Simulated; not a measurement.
# Spin valve Ir(100) / 4 Fe(100) / 4 Ir(100) / 4 Fe(100) / Ir(100) and its spacer series, part 3 of 3

How do magnetoresistance and coupling change with the spacer in Ir(100) / 4 Fe(100) / 4 Ir(100) / 4 Fe(100) / Ir(100)?

unnamed code; plane-wave DFT, PBE, PAW files, collinear spin; ballistic transport by layer matching (Landauer), zero bias; PAW set soft_1.

So far, magnetoresistance (%): step 4 (magnetoresistance, 4-layer spacer) 92.3; step 8 (22 atoms, spacer layers 5) 76.4.

In doubt: warnings of the run leave room for a lower electronic state (steps 2, 7, 11), so energies may not be the lowest and differences between runs may mislead.

## (9) Coupling energy, 5-layer spacer

This step: plane-wave DFT, PBE, PAW files, collinear spin; ballistic transport by layer matching (Landauer), zero bias; (E parallel - E antiparallel) / 2A, printed in mJ/m^2; PAW set soft_1.

This step gave:

| Quantity | Value |
| --- | --- |
| E parallel less E antiparallel | -0.02906 eV |
| coupling of the two films | -31.58 mJ/m² |

The parallel state lies lower, by 29 meV per cell.

## (10) Parallel, 6-layer spacer, spacer layers 6

The spacer grows to 6 layers, parallel moments first.

This step: plane-wave DFT, PBE, PAW files, collinear spin; ballistic transport by layer matching (Landauer), zero bias; PAW set soft_1.

System of this step: Ir(100) / 4 Fe(100) / 6 Ir(100) / 4 Fe(100) / Ir(100). The cell holds 22 atoms: 14 Ir and 8 Fe. Its edges and angles: a = 2.715 Å, b = 2.715 Å, c = 39.658 Å, α = 90.0°, β = 90.0°, γ = 90.0°. It derives from Ir and Fe. Regions: lead, 8 atoms (8 Ir); films, 14 atoms (8 Fe and 6 Ir). The structure is stacked along c, and the current runs across the ab planes.

Contents of input.yaml:

```yaml
crystal:
  lattice:
    - [2.7148657757, 0.0, 0.0]
    - [0.0, 2.7148657757, 0.0]
    - [0.0, 0.0, 39.6583972116]
  atoms:
    - { symbol: Ir, position: [0.0, 0.0, 0.0242029448] }
    - { symbol: Ir, position: [0.5, 0.5, 0.0726088345] }
    - { symbol: Ir, position: [0.0, 0.0, 0.1210147242] }
    - { symbol: Ir, position: [0.5, 0.5, 0.1694206139] }
    - { symbol: Fe, position: [0.0, 0.0, 0.2137684052], spin: 3.0 }
    - { symbol: Fe, position: [0.5, 0.5, 0.2540580983], spin: 3.0 }
    - { symbol: Fe, position: [0.0, 0.0, 0.2943477914], spin: 3.0 }
    - { symbol: Fe, position: [0.5, 0.5, 0.3346374844], spin: 3.0 }
    - { symbol: Ir, position: [0.0, 0.0, 0.3789852758] }
    - { symbol: Ir, position: [0.5, 0.5, 0.4273911655] }
    - { symbol: Ir, position: [0.0, 0.0, 0.4757970552] }
    - { symbol: Ir, position: [0.5, 0.5, 0.5242029448] }
    - { symbol: Ir, position: [0.0, 0.0, 0.5726088345] }
    - { symbol: Ir, position: [0.5, 0.5, 0.6210147242] }
    - { symbol: Fe, position: [0.0, 0.0, 0.6653625156], spin: 3.0 }
    - { symbol: Fe, position: [0.5, 0.5, 0.7056522086], spin: 3.0 }
    - { symbol: Fe, position: [0.0, 0.0, 0.7459419017], spin: 3.0 }
    - { symbol: Fe, position: [0.5, 0.5, 0.7862315948], spin: 3.0 }
    - { symbol: Ir, position: [0.0, 0.0, 0.8305793861] }
    - { symbol: Ir, position: [0.5, 0.5, 0.8789852758] }
    - { symbol: Ir, position: [0.0, 0.0, 0.9273911655] }
    - { symbol: Ir, position: [0.5, 0.5, 0.9757970552] }
magnetization:
  spin_polarized: true
kpoints:
  mp_grid: { grid: [15, 15, 1] }
hamiltonian:
  xc: pbe
  pseudopotentials: { kind: paw, paw: { folder: soft_1 } }
scf:
  occupations: { method: fermi_dirac, width: 0.05 }
output:
  transmission:
    leads: [[0, 1]]
    kmesh: [24, 24]
    e_range: [-0.27, 0.27]
    de: 0.036
  write_potential: true
  write_density: true
  volumetric_format: npy
```

The run is started by

```bash
$ dft run input.yaml --threads 8 --pin off --max-ram 15360MiB --backend cpu --events-out ev --progress --plain --runs-dir out
```

Numbers of over 12 decimals in the logs are rounded to 6 here.

Output:

```text
[...]
Crystal: 22 atoms, lattice volume = 292.302 Å³
Basis set: ecut = 420 eV, 5825 PW (Γ)
Bands: 234, of which v1, the nominal top of the filled ones, is band 183 counted from 1 (182 counted from 0)
Symmetry: 16 space group operations
[...]
k-points: 36 of 225
[...]
Starting moments: Σ|m| = 24 μB on 8 of 22 sites
[...]
points     : 91, standing for a mesh of 24 x 24
[...]
filled         : 16.2 meV over the level at which it is neutral
    channels       : 2.055556e0 up, 2.055556e0 down
[...]
slowest decay  : 0.0205 /Å at (0.4583, 0.2917)
  junction   : crystal 0 to crystal 0, 0.70 to 38.44 Å
    transmission   : 6.164853e-1 up, 3.337720e-1 down
[...]
resistance     : 1.4866e-3 Ω µm² beyond half of each lead's own
[key lines of the parts left out:]
SCF converged after 19 iterations
Magnetization: 19.5472 μB (192.7736 up, 173.2264 down)
Free energy (F): -202959.366767 eV
Fermi energy:    23.183957 eV
```

Wall time 4.2 min (8 threads of Intel Xeon at 2.70GHz, shared host); peak memory 4.9 GiB.

This step gave:

- free energy: -202959.3668 eV
- energy at zero smearing: -202959.2877 eV
- magnetization: 19.55 μB
- absolute magnetization: 21.24 μB
- step of the lead's potential: 17.9 meV
- estimated errors of the lead's conductance: 0, 7.6, 0.3 % (band edges, k-mesh, distance from neutral)
- lead conductance per cell: 2.029 G₀
- conductance of the junction: 5.00e14 S/m²
- junction conductance per cell: 0.4760 G₀
- estimated errors of the junction's conductance: 0.2, 1, 10.3, 21.3, 0.6 % (energy step, band edges, k-mesh, leads' steps, distance from neutral)
- area resistance that the stack adds (contact term taken off, spin by spin): 1.487 fΩ m²

Per spin. The transmission, zone mean by energy, zero at the Fermi level:

```
energy (eV)   T up  T down
     -0.270  0.645   0.311
     -0.234  0.650   0.352
     -0.198  0.653   0.370
     -0.162  0.586   0.394
     -0.126  0.596   0.423
     -0.090  0.630   0.418
     -0.054  0.609   0.357
     -0.018  0.586   0.357
      0.018  0.616   0.334
      0.054  0.605   0.328
      0.090  0.602   0.368
      0.126  0.593   0.445
      0.162  0.605   0.342
      0.198  0.566   0.345
      0.234  0.603   0.368
      0.270  0.593   0.433
```

The conductance of the junction is 5.0e14 S/m², 1.7 times the 2.9e14 S/m² of the last finished run.

## (11) Antiparallel, 6-layer spacer, spacer layers 6, alignment antiparallel

The second film's moments are reversed.

input.yaml: that of step 10 with these lines changed.

```diff
@@ -20,6 +20,6 @@
     - { symbol: Ir, position: [0.5, 0.5, 0.6210147242] }
-    - { symbol: Fe, position: [0.0, 0.0, 0.6653625156], spin: 3.0 }
-    - { symbol: Fe, position: [0.5, 0.5, 0.7056522086], spin: 3.0 }
-    - { symbol: Fe, position: [0.0, 0.0, 0.7459419017], spin: 3.0 }
-    - { symbol: Fe, position: [0.5, 0.5, 0.7862315948], spin: 3.0 }
+    - { symbol: Fe, position: [0.0, 0.0, 0.6653625156], spin: -3.0 }
+    - { symbol: Fe, position: [0.5, 0.5, 0.7056522086], spin: -3.0 }
+    - { symbol: Fe, position: [0.0, 0.0, 0.7459419017], spin: -3.0 }
+    - { symbol: Fe, position: [0.5, 0.5, 0.7862315948], spin: -3.0 }
     - { symbol: Ir, position: [0.0, 0.0, 0.8305793861] }
```

Output:

```text
[...]
Crystal: 22 atoms, lattice volume = 292.302 Å³
Basis set: ecut = 420 eV, 5825 PW (Γ)
Bands: 234, of which v1, the nominal top of the filled ones, is band 183 counted from 1 (182 counted from 0)
Symmetry: 8 space group operations
[...]
k-points: 36 of 225
[...]
Starting moments: Σ|m| = 24 μB on 8 of 22 sites
[...]
points     : 91, standing for a mesh of 24 x 24
[...]
filled         : 8.9 meV over the level at which it is neutral
    channels       : 2.048611e0 up, 2.055556e0 down
[...]
slowest decay  : 0.0203 /Å at (0.4583, 0.2917)
  junction   : crystal 0 to crystal 0, 0.70 to 38.44 Å
    transmission   : 2.929398e-1 up, 2.920247e-1 down
[...]
resistance     : 2.7631e-3 Ω µm² beyond half of each lead's own
[key lines of the parts left out:]
SCF converged after 20 iterations
Magnetization: 0.0000 μB (183.0000 up, 183.0000 down)
Free energy (F): -202959.357597 eV
Fermi energy:    23.186329 eV
```

Elapsed: 5.6 min, on 8 threads; peak memory 5.1 GiB.

Numbers from this step:

```
free energy                                                                : -202959.3576 eV
energy at zero smearing                                                    : -202959.2773 eV
Fermi energy                                                               : 23.19 eV
absolute magnetization                                                     : 21.17 μB
step of the lead's potential                                               : 15.3 meV
estimated errors of the lead's conductance                                 : 0, 7.6, 0.2 % (band edges, k-mesh, distance from neutral)
lead conductance per cell                                                  : 2.027 G₀
conductance of the junction                                                : 3.09e14 S/m²
junction conductance per cell                                              : 0.2943 G₀
estimated errors of the junction's conductance                             : 0.7, 0, 20.7, 20.6, 0.2 % (energy step, band edges, k-mesh, leads' steps, distance from neutral)
area resistance that the stack adds (contact term taken off, spin by spin) : 2.763 fΩ m²
```

Per spin. Transmission, zone mean against energy, zero at the Fermi level:

```
energy (eV)   T up  T down
     -0.270  0.246   0.246
     -0.234  0.275   0.275
     -0.198  0.291   0.291
     -0.162  0.280   0.280
     -0.126  0.302   0.302
     -0.090  0.295   0.295
     -0.054  0.307   0.307
     -0.018  0.292   0.292
      0.018  0.293   0.292
      0.054  0.297   0.297
      0.090  0.288   0.289
      0.126  0.306   0.306
      0.162  0.315   0.316
      0.198  0.332   0.331
      0.234  0.331   0.331
      0.270  0.331   0.331
```

The conductance of the junction is 3.1e14 S/m², 38 % under the 5.0e14 S/m² of the last finished run.

## (12) Cost and result by level

Times are for 8 threads of Intel Xeon at 2.70GHz, shared host. The runs compared:

```csv
no.,spacer layers,alignment,conductance of the junction (S/m²),magnetization (μB),time,memory (GiB)
1,4,parallel,5.44e14,19.42,4.5 min,4.1
2,4,antiparallel,2.83e14,-1.10e-8,5.1 min,4.3
3,5,parallel,5.17e14,19.46,5.1 min,4.9
4,5,antiparallel,2.93e14,-2.40e-7,6 min,5.1
5,6,parallel,5.00e14,19.55,4.2 min,4.9
6,6,antiparallel,3.09e14,3.23e-8,5.6 min,5.1
```

## (13) Magnetoresistance, 6-layer spacer

This step: plane-wave DFT, PBE, PAW files, collinear spin; ballistic transport by layer matching (Landauer), zero bias; (parallel - antiparallel) / antiparallel conductance; PAW set soft_1.

Numbers from this step:

| Item | Value |
| --- | --- |
| parallel | 5.00e14 |
| antiparallel | 3.09e14 |
| magnetoresistance | 61.74 % |

Parallel films pass 0.500 and antiparallel ones 0.309×10¹⁵ S/m², a magnetoresistance of 62 %: one spin passes both films easily only when they are parallel.

## (14) Coupling energy, 6-layer spacer

This step: plane-wave DFT, PBE, PAW files, collinear spin; ballistic transport by layer matching (Landauer), zero bias; (E parallel - E antiparallel) / 2A, printed in mJ/m^2; PAW set soft_1.

Numbers from this step:

```yaml
e_parallel_less_e_antiparallel: -0.01045 eV
coupling_of_the_two_films: -11.36 mJ/m²
```

The parallel state lies lower, by 10 meV per cell.

## (15) Magnetoresistance against the spacer

This step: plane-wave DFT, PBE, PAW files, collinear spin; ballistic transport by layer matching (Landauer), zero bias; against the spacer's thickness; PAW set soft_1.

Table of magnetoresistance by spacer:

```
spacer (layers)  magnetoresistance (%)
          4.000                   92.3
          5.000                   76.4
          6.000                   61.7
```

## (16) Coupling against the spacer

The coupling of the two films by spacer:

| spacer (layers) | coupling of the two films (mJ/m²) |
| --- | --- |
| 4.000 | 31.4 |
| 5.000 | -31.6 |
| 6.000 | -11.4 |

## (17) Outcome

```yaml
magnetoresistance_4_spacer_layers: 92.3 %
magnetoresistance_5_spacer_layers: 76.4 %
magnetoresistance_6_spacer_layers: 61.7 %
e_parallel_less_e_antiparallel_4_spacer_layers: 28.9 meV
e_parallel_less_e_antiparallel_5_spacer_layers: -29.1 meV
e_parallel_less_e_antiparallel_6_spacer_layers: -10.5 meV
```

**Reading.** The ballistic magnetoresistance lies between 62 and 92 % over these spacers. The energy difference changes sign 1 time along the series. Oscillations are known from such multilayers, but so few spacers, one k-point along the stack and the coupling across the lead don't show one. The cell repeats, so the films also couple across the lead, and with one k-point along the stack and this mesh differences under about 1 meV aren't converged. Interfaces are ideal and not relaxed. Spin-orbit coupling is left out, which matters for Ir. One magnetic start was tried for each arrangement, and the two spins conduct in parallel without mixing. The program's error estimates for the conductances, leads' steps apart, run from 7.9 to 21 %. The program's estimate of the error from the leads' steps alone runs to 55 %, although the steps are small; only longer leads would test it. Fe(100) is compressed by 5.3 % in plane to fit Ir(100), at its own atomic volume.

[Logs are printed without paths, hosts, clocks, repeated set-up lines and the standing remarks that a program may print on its own settings, such as how far it seeks lower states.]

[Hosts, paths, dates, database ids (printed as entryN), source tags and the programs' standing remarks are cut or masked in the printed files.]
